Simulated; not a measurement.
# Structural relaxation of random alloy of the tetragonal HfO2 with Si on Hf sites line, x = 0.0312 (96 atoms), part 2 of 4

Aim: bring random alloy of the tetragonal HfO2 with Si on Hf sites line, x = 0.0312 (96 atoms) to a nearby minimum of the energy and see what moves.

Kohn-Sham DFT, PBE, PAW (set soft_2), plane waves.

The cell: 31 Hf, 64 O and 1 Si. The host structure and its lattice constant were typed by rule, without a check against the phase diagram. The levels lack spin–orbit coupling.

So far. Step 2 (Single point at the start): Neighbours are counted within 2.82 Å (O-Hf), 2.16 Å (O-Si).

## 3. Cell and atoms relaxed

Cell and atoms are freed together, to release stress as well as forces.

Input file input.yaml:

```yaml
crystal:
  lattice:
    - [10.13202, 0.0, 0.0]
    - [0.0, 10.13202, 0.0]
    - [0.0, 0.0, 10.4373]
  atoms:
    [... the 96 atom lines of step 2 ...]
kpoints:
  mp_grid: { grid: [2, 2, 2] }
hamiltonian:
  xc: pbe
scf:
  occupations: { method: fermi_dirac, width: 0.025 }
output:
  forces: true
relax:
  f_tol: 0.04
  max_steps: 150
  cell: {}
```

Started as:

```console
$ dft run input.yaml --threads 6 --pin off --max-ram 102400MiB --backend cuda --events-out ev --progress --plain --runs-dir out
```

Numbers of over 12 decimals in the logs are rounded to 6 here.

Output:

```text
[...]
GPU FFT provider: cuFFT
GPU libraries: cuBLAS 13.8.2, cuFFT 12.4.0, cuSOLVER 12.3.4
Crystal: 96 atoms, lattice volume = 1071.471 Å³
Basis set: ecut = 420 eV, 20943 PW (Γ), exchange–correlation on 144×144×144 points (8 copies of the dense FFT grid, shifted against one another)
Bands: 717, of which v1, the nominal top of the filled ones, is band 597 counted from 1 (596 counted from 0)
Symmetry: 1 space group operations
[...]
k-points: 8
[...]
GPU buffer pool allocated for 373248 grid points (all kernels)
[...]
SCF iter   1: F=—  HF=-524475.181241 eV  |F-HF|=—  |Δ(HF+E_count)|=         —  Δρ=4.51e-3  dr2=3.36e-1  ethr=1.77e-3  ⟨swp⟩=5.0  Hψ=17293  notcnv=0  defer=466
[...]
SCF iter  10: F=-524475.128611 eV  HF=-524475.128611 eV  |F-HF|=9.66e-9  |Δ(HF+E_count)|=   1.35e-7  Δρ=1.73e-6  dr2=2.89e-8  ethr=8.38e-12  ⟨swp⟩=4.5  Hψ=18708  notcnv=0
SCF 1 converged in 10 iterations: F = -524475.128611 eV  dr2 = 2.89e-8
[...]
relax step   1: F+E_penalty+E_count = -524475.12861127 eV  Δ(F+E_penalty+E_count) = +0.000e0 eV  max|allowed force component| = 2.238e0 eV/Å  Δτ_max = 0.0000 Å  P = +2.079 GPa  Ω = 1071.471 Å³  (10 SCF iters, dr2 threshold 1.00e-7 eV, accepted)
[... from here on, the SCF cycles and remarks between the steps are left out ...]
relax step   2: F+E_penalty+E_count = -524476.82447914 eV  Δ(F+E_penalty+E_count) = -1.696e0 eV  max|allowed force component| = 1.347e0 eV/Å  Δτ_max = 0.1722 Å  P = -1.405 GPa  Ω = 1084.977 Å³  energy of the carried Pulay correction = -6.545e-2 eV  (8 SCF iters, dr2 threshold 9.60e-6 eV, accepted)
relax step   3: F+E_penalty+E_count = -524479.08534228 eV  Δ(F+E_penalty+E_count) = -2.261e0 eV  max|allowed force component| = 9.894e-1 eV/Å  Δτ_max = 0.2000 Å  P = -0.166 GPa  Ω = 1083.894 Å³  energy of the carried Pulay correction = -6.024e-2 eV  (8 SCF iters, dr2 threshold 9.60e-6 eV, accepted)
relax step   4: F+E_penalty+E_count = -524480.12285356 eV  Δ(F+E_penalty+E_count) = -1.038e0 eV  max|allowed force component| = 3.050e-1 eV/Å  Δτ_max = 0.2000 Å  P = -0.175 GPa  Ω = 1087.392 Å³  energy of the carried Pulay correction = -7.707e-2 eV  (7 SCF iters, dr2 threshold 9.60e-6 eV, accepted)
relax step   5: F+E_penalty+E_count = -524480.18964216 eV  Δ(F+E_penalty+E_count) = -6.679e-2 eV  max|allowed force component| = 4.531e-1 eV/Å  Δτ_max = 0.0860 Å  P = +0.418 GPa  Ω = 1087.043 Å³  energy of the carried Pulay correction = -7.540e-2 eV  (7 SCF iters, dr2 threshold 5.82e-6 eV, accepted)
relax step   6: F+E_penalty+E_count = -524480.23918243 eV  Δ(F+E_penalty+E_count) = -4.954e-2 eV  max|allowed force component| = 4.111e-1 eV/Å  Δτ_max = 0.0431 Å  P = +0.490 GPa  Ω = 1087.633 Å³  energy of the carried Pulay correction = -7.823e-2 eV  (7 SCF iters, dr2 threshold 9.60e-6 eV, accepted)
relax step   7: F+E_penalty+E_count = -524480.30215369 eV  Δ(F+E_penalty+E_count) = -6.297e-2 eV  max|allowed force component| = 3.541e-1 eV/Å  Δτ_max = 0.2000 Å  P = +0.083 GPa  Ω = 1095.096 Å³  energy of the carried Pulay correction = -1.140e-1 eV  (8 SCF iters, dr2 threshold 9.60e-6 eV, accepted)
relax step   8: F+E_penalty+E_count = -524480.46802781 eV  Δ(F+E_penalty+E_count) = -1.659e-1 eV  max|allowed force component| = 1.617e-1 eV/Å  Δτ_max = 0.2000 Å  P = -0.194 GPa  Ω = 1097.457 Å³  energy of the carried Pulay correction = -1.252e-1 eV  (8 SCF iters, dr2 threshold 7.84e-6 eV, accepted)
relax step   9: F+E_penalty+E_count = -524480.21542273 eV  Δ(F+E_penalty+E_count) = +2.526e-1 eV  max|allowed force component| = 8.309e-1 eV/Å  Δτ_max = 0.1926 Å  P = +0.572 GPa  Ω = 1095.965 Å³  energy of the carried Pulay correction = -1.181e-1 eV  (9 SCF iters, dr2 threshold 1.63e-6 eV, rejected (line search))
relax step  10: F+E_penalty+E_count = -524480.56238549 eV  Δ(F+E_penalty+E_count) = -9.436e-2 eV  max|allowed force component| = 6.328e-2 eV/Å  Δτ_max = 0.0963 Å  P = -0.019 GPa  Ω = 1097.429 Å³  energy of the carried Pulay correction = -1.251e-1 eV  (12 SCF iters, accepted)
relax step  11: F+E_penalty+E_count = -524480.59331904 eV  Δ(F+E_penalty+E_count) = -3.093e-2 eV  max|allowed force component| = 4.918e-2 eV/Å  Δτ_max = 0.1000 Å  P = -0.017 GPa  Ω = 1099.007 Å³  energy of the carried Pulay correction = -1.326e-1 eV  (9 SCF iters, dr2 threshold 2.50e-7 eV, accepted)
relax step  12: F+E_penalty+E_count = -524480.61698624 eV  Δ(F+E_penalty+E_count) = -2.367e-2 eV  max|allowed force component| = 1.433e-1 eV/Å  Δτ_max = 0.1500 Å  P = +0.147 GPa  Ω = 1100.003 Å³  energy of the carried Pulay correction = -1.373e-1 eV  (9 SCF iters, dr2 threshold 1.51e-7 eV, accepted)
relax step  13: F+E_penalty+E_count = -524480.61223745 eV  Δ(F+E_penalty+E_count) = +4.749e-3 eV  max|allowed force component| = 1.279e-1 eV/Å  Δτ_max = 0.0355 Å  P = -0.164 GPa  Ω = 1101.942 Å³  energy of the carried Pulay correction = -1.465e-1 eV  (7 SCF iters, dr2 threshold 1.28e-6 eV, accepted)
[...]
relax step  29: F+E_penalty+E_count = -524482.58827549 eV  Δ(F+E_penalty+E_count) = -1.002e-1 eV  max|allowed force component| = 4.518e-1 eV/Å  Δτ_max = 0.2000 Å  P = +0.056 GPa  Ω = 1126.031 Å³  energy of the carried Pulay correction = -2.595e-1 eV  (7 SCF iters, dr2 threshold 9.09e-6 eV, accepted)
relax step  30: F+E_penalty+E_count = -524482.69646587 eV  Δ(F+E_penalty+E_count) = -1.082e-1 eV  max|allowed force component| = 8.792e-1 eV/Å  Δτ_max = 0.1917 Å  P = -0.279 GPa  Ω = 1126.120 Å³  energy of the carried Pulay correction = -2.599e-1 eV  (7 SCF iters, dr2 threshold 9.60e-6 eV, accepted)
relax step  31: F+E_penalty+E_count = -524482.82022264 eV  Δ(F+E_penalty+E_count) = -1.238e-1 eV  max|allowed force component| = 3.254e-1 eV/Å  Δτ_max = 0.1967 Å  P = +0.421 GPa  Ω = 1121.594 Å³  energy of the carried Pulay correction = -2.389e-1 eV  (7 SCF iters, dr2 threshold 9.60e-6 eV, accepted)
relax step  32: F+E_penalty+E_count = -524482.64171730 eV  Δ(F+E_penalty+E_count) = +1.785e-1 eV  max|allowed force component| = 1.952e0 eV/Å  Δτ_max = 0.1035 Å  P = +0.051 GPa  Ω = 1124.101 Å³  energy of the carried Pulay correction = -2.505e-1 eV  (7 SCF iters, dr2 threshold 6.62e-6 eV, rejected (line search))
relax step  33: F+E_penalty+E_count = -524482.87490161 eV  Δ(F+E_penalty+E_count) = -5.468e-2 eV  max|allowed force component| = 2.057e-1 eV/Å  Δτ_max = 0.0518 Å  P = +0.180 GPa  Ω = 1122.734 Å³  energy of the carried Pulay correction = -2.442e-1 eV  (12 SCF iters, accepted)
relax step  34: F+E_penalty+E_count = -524482.88578544 eV  Δ(F+E_penalty+E_count) = -1.088e-2 eV  max|allowed force component| = 3.610e-2 eV/Å  Δτ_max = 0.0472 Å  P = +0.009 GPa  Ω = 1123.583 Å³  energy of the carried Pulay correction = -2.481e-1 eV  (6 SCF iters, dr2 threshold 2.64e-6 eV, accepted)
relax step  35: F+E_penalty+E_count = -524483.81568015 eV  Δ(F+E_penalty+E_count) = -9.299e-1 eV  max|allowed force component| = 3.714e-2 eV/Å  Δτ_max = 0.0000 Å  P = +1.136 GPa  Ω = 1123.583 Å³  stress off target by 2.49e0 GPa  SCF on the basis re-selected at this cell (its energy is not comparable with the rows above)  (9 SCF iters)
relax step  36: F+E_penalty+E_count = -524483.87695052 eV  Δ(F+E_penalty+E_count) = -6.127e-2 eV  max|allowed force component| = 7.552e-2 eV/Å  Δτ_max = 0.0292 Å  P = +0.135 GPa  Ω = 1130.262 Å³  energy of the carried Pulay correction = -3.161e-2 eV  (6 SCF iters, dr2 threshold 9.60e-6 eV, accepted)
relax step  37: F+E_penalty+E_count = -524483.87801838 eV  Δ(F+E_penalty+E_count) = -1.068e-3 eV  max|allowed force component| = 1.425e-2 eV/Å  Δτ_max = 0.0148 Å  P = -0.007 GPa  Ω = 1131.340 Å³  energy of the carried Pulay correction = -3.712e-2 eV  (7 SCF iters, dr2 threshold 3.56e-7 eV, accepted)
relax step  38: F+E_penalty+E_count = -524483.91965647 eV  Δ(F+E_penalty+E_count) = -4.164e-2 eV  max|allowed force component| = 1.454e-2 eV/Å  Δτ_max = 0.0000 Å  P = +0.012 GPa  Ω = 1131.340 Å³  stress off target by 1.21e-1 GPa  SCF on the basis re-selected at this cell (its energy is not comparable with the rows above)  (6 SCF iters)
relax step  39: F+E_penalty+E_count = -524483.91918791 eV  Δ(F+E_penalty+E_count) = +4.686e-4 eV  max|allowed force component| = 3.431e-2 eV/Å  Δτ_max = 0.0100 Å  P = +0.016 GPa  Ω = 1131.526 Å³  energy of the carried Pulay correction = -8.097e-4 eV  (7 SCF iters, dr2 threshold 3.68e-8 eV, accepted)
relax step  40: F+E_penalty+E_count = -524483.91959310 eV  Δ(F+E_penalty+E_count) = -4.052e-4 eV  max|allowed force component| = 3.430e-2 eV/Å  Δτ_max = 0.0000 Å  P = +0.017 GPa  Ω = 1131.526 Å³  stress off target by 3.18e-2 GPa  SCF on the basis re-selected at this cell (its energy is not comparable with the rows above)  (5 SCF iters)
[...]
SCF converged after 5 iterations
Free energy (F): -524483.919593 eV
[...]
Internal energy: -524483.919593 eV  (E = F + TS)
E sigma→0 (E₀):  -524483.919593 eV
Fermi energy:    15.518010 eV
[...]
--- Forces (eV/Å), atoms counted from 1 ---
  atom   1  Hf     0.00156336     0.00107486    -0.00142236
  atom   2  Hf     0.00072875    -0.00263944     0.00022271
  atom   3  O     -0.00121372    -0.00051051    -0.00043461
  atom   4  O     -0.00098420    -0.00071771     0.00053275
  atom   5  O     -0.00024508    -0.00075531     0.00028429
  atom   6  O     -0.00016583     0.00097123     0.00094402
  atom   7  Hf     0.00170237    -0.00202121     0.00060890
  atom   8  Hf     0.00022004     0.00113243    -0.00050093
  atom   9  O      0.00119276    -0.00274684     0.00157881
  atom  10  O      0.00087976    -0.00113805     0.00071863
  atom  11  O     -0.00019021     0.00024972    -0.00015374
  atom  12  O     -0.00035254    -0.00187563     0.00131428
  atom  13  Hf    -0.00111371    -0.00242420    -0.00303804
  atom  14  Hf     0.00012060    -0.00191285     0.00072371
[...]
atom  95  O      0.00064163    -0.00018026     0.00181683
  atom  96  O     -0.00007176     0.00003021    -0.00004015
  max |Σ_I F_I| component: 1.13e-5 eV/Å
--- Stress (GPa, compression-positive) ---
        0.010549       0.003445       0.006571
        0.003445       0.023109       0.009575
        0.006571       0.009575       0.015919
  P = ⅓ Tr σ = 0.0165 GPa (0.165 kbar)
--- Band table (eV; the first three rows and the last of 8) ---
[...]
--- Relaxed structure (37 steps of the walk, 34 accepted, 3 SCFs on fresh bases) ---
  F+E_penalty+E_count = -524483.91959310 eV   max|allowed force component| = 3.430e-2 eV/Å   (the final SCF, on the basis selected at the relaxed cell)
  cell:  # Å, volume = 1131.5261 Å³
    - [10.372653, 0.034049, -0.031340]
    - [0.034049, 10.264692, 0.862747]
    - [-0.032285, 0.888742, 10.702374]
  atoms:
    - { symbol: Hf, position: [0.262940, 0.388967, 0.141872] }
    - { symbol: Hf, position: [0.229282, 0.113077, 0.354254] }
    - { symbol: O, position: [0.126978, 0.972892, 0.011986] }
    - { symbol: O, position: [0.121899, -0.026851, 0.263954] }
[...]
- { symbol: O, position: [0.664448, 0.718003, 0.675134] }
```

Elapsed: 2.7 min, on 1 × NVIDIA H100 80GB HBM3 with 6 threads of AMD EPYC 7R13 (Zen 3), shared host; peak memory 1.5 GiB; 8 min of CPU time.

That memory is the host's; the program planned up to 19.1 GiB on the GPU.

The program notes that the band table was not solved further than the SCF left it.

The steps of the relaxation (22 of 40):

| step | energy less that of the first step (eV) | largest force component (eV/Å) | pressure (GPa) | volume (Å³) |
| --- | --- | --- | --- | --- |
| 1 | 0.0000 | 2.2376 | 2.08 | 1071.47 |
| 3 | -3.9567 | 0.9894 | -0.17 | 1083.89 |
| 5 | -5.0610 | 0.4531 | 0.42 | 1087.04 |
| 7 | -5.1735 | 0.3541 | 0.08 | 1095.10 |
| 8 | -5.3394 | 0.1617 | -0.19 | 1097.46 |
| 10 | -5.4338 | 0.0633 | -0.02 | 1097.43 |
| 12 | -5.4884 | 0.1433 | 0.15 | 1100.00 |
| 14 | -5.5067 | 0.0606 | 0.00 | 1102.19 |
| 16 | -5.5107 | 0.0536 | 0.03 | 1102.67 |
| 18 | -5.5052 | 0.2107 | 0.00 | 1104.14 |
| 20 | -5.5324 | 0.2185 | -0.01 | 1104.54 |
| 21 | -5.5373 | 0.4027 | 0.02 | 1105.90 |
| 23 | -5.7957 | 0.2496 | 0.04 | 1115.82 |
| 25 | -6.4923 | 0.8707 | -0.25 | 1126.73 |
| 27 | -7.2404 | 0.5680 | 0.03 | 1126.64 |
| 29 | -7.4597 | 0.4518 | 0.06 | 1126.03 |
| 31 | -7.6916 | 0.3254 | 0.42 | 1121.59 |
| 33 | -7.7463 | 0.2057 | 0.18 | 1122.73 |
| 34 | -7.7572 | 0.0361 | 0.01 | 1123.58 |
| 36 | -8.7483 | 0.0755 | 0.13 | 1130.26 |
| 38* | -8.7910 | 0.0145 | 0.01 | 1131.34 |
| 40* | -8.7910 | 0.0343 | 0.02 | 1131.53 |

Relaxation steps marked * repeat the geometry before them on a plane-wave basis chosen anew for their cell, so energy and pressure can jump there. Other such steps can lie between the rows shown. Relaxation steps 9, 18, 32 were tried and not accepted.

| cell as run | before | after | change |
| --- | --- | --- | --- |
| a (Å) | 10.132 | 10.373 | +2.4 % |
| b (Å) | 10.132 | 10.301 | +1.7 % |
| c (Å) | 10.437 | 10.739 | +2.9 % |
| α (°) | 90.00 | 80.45 | -10.6 % |
| β (°) | 90.00 | 90.33 | +0.4 % |
| γ (°) | 90.00 | 89.64 | -0.4 % |
| volume (Å³/atom) | 11.16 | 11.79 | +5.6 % |

The atoms that moved most (Å, as changes of fractional coordinates times the final cell):

| atom | dx | dy | dz | length |
| --- | --- | --- | --- | --- |
| O47 | -0.245 | -0.541 | -0.563 | 0.819 |
| O93 | 0.453 | 0.360 | 0.573 | 0.815 |
| O69 | 0.396 | 0.392 | 0.576 | 0.801 |
| O23 | -0.396 | -0.400 | -0.569 | 0.800 |
| O83 | -0.358 | -0.358 | -0.612 | 0.794 |
| O96 | 0.405 | -0.372 | -0.566 | 0.790 |
| O84 | 0.429 | -0.364 | -0.554 | 0.789 |
| O72 | 0.403 | -0.352 | -0.569 | 0.781 |

The relaxation changed the energy by -91.6 meV/atom, and atoms moved by 0.52 Å r.m.s., 0.82 Å at most.

## 4. Structure statistics after relaxation

Bonds before and after, by the cutoffs listed below:

| pair | bonds before | bonds after | mean before (Å) | mean after (Å) | spread before (Å) | spread after (Å) |
| --- | --- | --- | --- | --- | --- | --- |
| O-Hf | 248 | 217 | 2.226 | 2.166 | 0.154 | 0.104 |
| O-Si | 4 | 5 | 2.079 | 1.805 | 0.020 | 0.049 |

Density 9.66 g/cm³, 11.79 Å³ an atom.

g(r), total and by pair (bins of 0.2 Å):

| r (Å) | total | O-O | O-Hf | O-Si | Hf-Hf | Hf-Si | Si-Si |
| --- | --- | --- | --- | --- | --- | --- | --- |
| 1.70 | 0.06 | 0.00 | 0.00 | 4.59 | 0.00 | 0.00 | 0.00 |
| 1.90 | 0.09 | 0.00 | 0.00 | 6.20 | 0.00 | 0.00 | 0.00 |
| 2.10 | 3.35 | 0.00 | 7.80 | 0.00 | 0.00 | 0.00 | 0.00 |
| 2.30 | 1.20 | 0.08 | 2.70 | 0.00 | 0.00 | 0.00 | 0.00 |
| 2.50 | 0.85 | 1.84 | 0.04 | 1.10 | 0.00 | 0.00 | 0.00 |
| 2.70 | 1.09 | 2.43 | 0.03 | 0.00 | 0.00 | 0.00 | 0.00 |
| 2.90 | 1.21 | 2.69 | 0.00 | 0.82 | 0.00 | 0.00 | 0.00 |
| 3.10 | 0.35 | 0.76 | 0.00 | 0.00 | 0.00 | 1.49 | 0.00 |
| 3.30 | 0.46 | 0.66 | 0.00 | 0.00 | 1.50 | 1.35 | 0.00 |
| 3.50 | 1.04 | 0.65 | 0.14 | 0.55 | 6.33 | 3.50 | 0.00 |
| 3.70 | 1.11 | 0.90 | 1.46 | 1.05 | 0.36 | 4.22 | 0.00 |
| 3.90 | 1.18 | 0.74 | 1.46 | 1.83 | 1.89 | 0.00 | 0.00 |
| 4.10 | 1.23 | 1.50 | 0.86 | 0.81 | 1.64 | 1.69 | 0.00 |
| 4.30 | 1.13 | 0.79 | 1.75 | 2.28 | 0.00 | 0.00 | 0.00 |
| 4.50 | 1.27 | 0.55 | 2.21 | 1.40 | 0.45 | 0.71 | 0.00 |
| 4.70 | 0.76 | 0.61 | 1.02 | 1.60 | 0.22 | 0.00 | 0.00 |
| 4.90 | 0.85 | 0.59 | 1.34 | 0.57 | 0.00 | 0.60 | 0.00 |
| 5.10 | 0.93 | 1.36 | 0.31 | 0.00 | 1.77 | 0.54 | 0.00 |
| 5.30 | 0.99 | 1.40 | 0.53 | 1.01 | 1.12 | 1.56 | 0.00 |
| 5.50 | 1.19 | 1.49 | 1.14 | 1.18 | 0.19 | 1.43 | 0.00 |
| 5.70 | 0.85 | 0.97 | 0.76 | 0.86 | 0.65 | 0.89 | 0.00 |
| 5.90 | 1.18 | 0.91 | 1.21 | 1.01 | 2.22 | 0.42 | 0.00 |
| 6.10 | 0.66 | 0.91 | 0.46 | 0.77 | 0.39 | 1.19 | 0.00 |
| 6.30 | 1.05 | 1.38 | 0.68 | 0.89 | 1.16 | 1.08 | 0.00 |
| 6.50 | 1.22 | 0.94 | 1.39 | 0.50 | 1.81 | 1.72 | 0.00 |
| 6.70 | 0.82 | 0.74 | 0.81 | 1.25 | 1.07 | 1.61 | 0.00 |
| 6.90 | 1.18 | 0.78 | 1.69 | 1.34 | 0.83 | 0.00 | 0.00 |
| 7.10 | 0.56 | 0.53 | 0.70 | 1.25 | 0.04 | 0.87 | 0.00 |

Bonds by pair of elements; cutoffs follow the first minimum of g(r), held within bounds set by covalent radii, and pairs that aren't listed don't count as bonded:

| pair A-B | cutoff (Å) | bonds | mean length (Å) | spread (Å) | shortest (Å) | B about A | A about B |
| --- | --- | --- | --- | --- | --- | --- | --- |
| O-Hf | 2.82 | 217 | 2.17 | 0.104 | 2.00 | 3.39 | 7 |
| O-Si | 2.16 | 5 | 1.80 | 0.049 | 1.73 | 0.078 | 5 |

How many atoms have how many bonded neighbours:

| element | mean | 3 | 4 | 5 | 7 |
| --- | --- | --- | --- | --- | --- |
| Hf | 7 | 0 | 0 | 0 | 31 |
| O | 3.47 | 34 | 30 | 0 | 0 |
| Si | 5 | 0 | 0 | 1 | 0 |

Bond angles, per cent of each kind in bins of 5°:

| angle (°) | O-Hf-O | Hf-O-Hf | Hf-O-Si | O-Si-O |
| --- | --- | --- | --- | --- |
| 60–65 | 0.2 | 0.0 | 0.0 | 0.0 |
| 65–70 | 0.2 | 0.0 | 0.0 | 0.0 |
| 70–75 | 23.7 | 0.0 | 0.0 | 0.0 |
| 75–80 | 9.7 | 0.0 | 0.0 | 10.0 |
| 80–85 | 7.7 | 0.0 | 0.0 | 10.0 |
| 85–90 | 14.6 | 0.7 | 0.0 | 0.0 |
| 90–95 | 1.2 | 0.7 | 0.0 | 10.0 |
| 95–100 | 0.3 | 10.4 | 0.0 | 30.0 |
| 100–105 | 3.4 | 25.2 | 16.7 | 10.0 |
| 105–110 | 1.2 | 31.1 | 8.3 | 10.0 |
| 110–115 | 4.5 | 9.6 | 16.7 | 0.0 |
| 115–120 | 8.3 | 0.0 | 8.3 | 0.0 |
| 120–125 | 1.1 | 0.4 | 8.3 | 0.0 |
| 125–130 | 0.5 | 0.4 | 25.0 | 0.0 |
| 130–135 | 4.0 | 10.0 | 0.0 | 0.0 |
| 135–140 | 1.4 | 0.7 | 8.3 | 0.0 |
| 140–145 | 7.7 | 6.3 | 0.0 | 0.0 |
| 145–150 | 1.1 | 4.4 | 0.0 | 0.0 |
| 150–155 | 2.5 | 0.0 | 8.3 | 10.0 |
| 155–160 | 2.5 | 0.0 | 0.0 | 10.0 |
| 160–165 | 0.3 | 0.0 | 0.0 | 0.0 |
| 165–170 | 4.2 | 0.0 | 0.0 | 0.0 |
| 170–175 | 0.2 | 0.0 | 0.0 | 0.0 |

Bond angles (no mean is given where the spread exceeds 20°):

| angle | count | mean (°) | spread (°) |
| --- | --- | --- | --- |
| O-Hf-O | 651 | - | - |
| Hf-O-Hf | 270 | 112 | 14.8 |
| Hf-O-Si | 12 | 120 | 14.1 |
| O-Si-O | 10 | - | - |

Bond length by coordination (bonds to H left out):

| element | coordination | atoms | mean bond length (Å) |
| --- | --- | --- | --- |
| O | 3 | 34 | 2.08 |
| O | 4 | 30 | 2.22 |

For some of the pairs, g(r) has its first main peak near 2.14 Å (O-Hf), 1.80 Å (O-Si) and 3.46 Å (Hf-Hf). Counting bonds as in the table, all Hf atoms have 7, 53 % of O atoms have 3 and all Si atoms have 5 bonded neighbours.

(Continued in part 3 of 4.)

[Logs are printed without paths, hosts, clocks, repeated set-up lines and the standing remarks that a program may print on its own settings, such as how far it seeks lower states.]

[Hosts, paths, dates, database ids (printed as entryN), source tags and the programs' standing remarks are cut or masked in the printed files.]
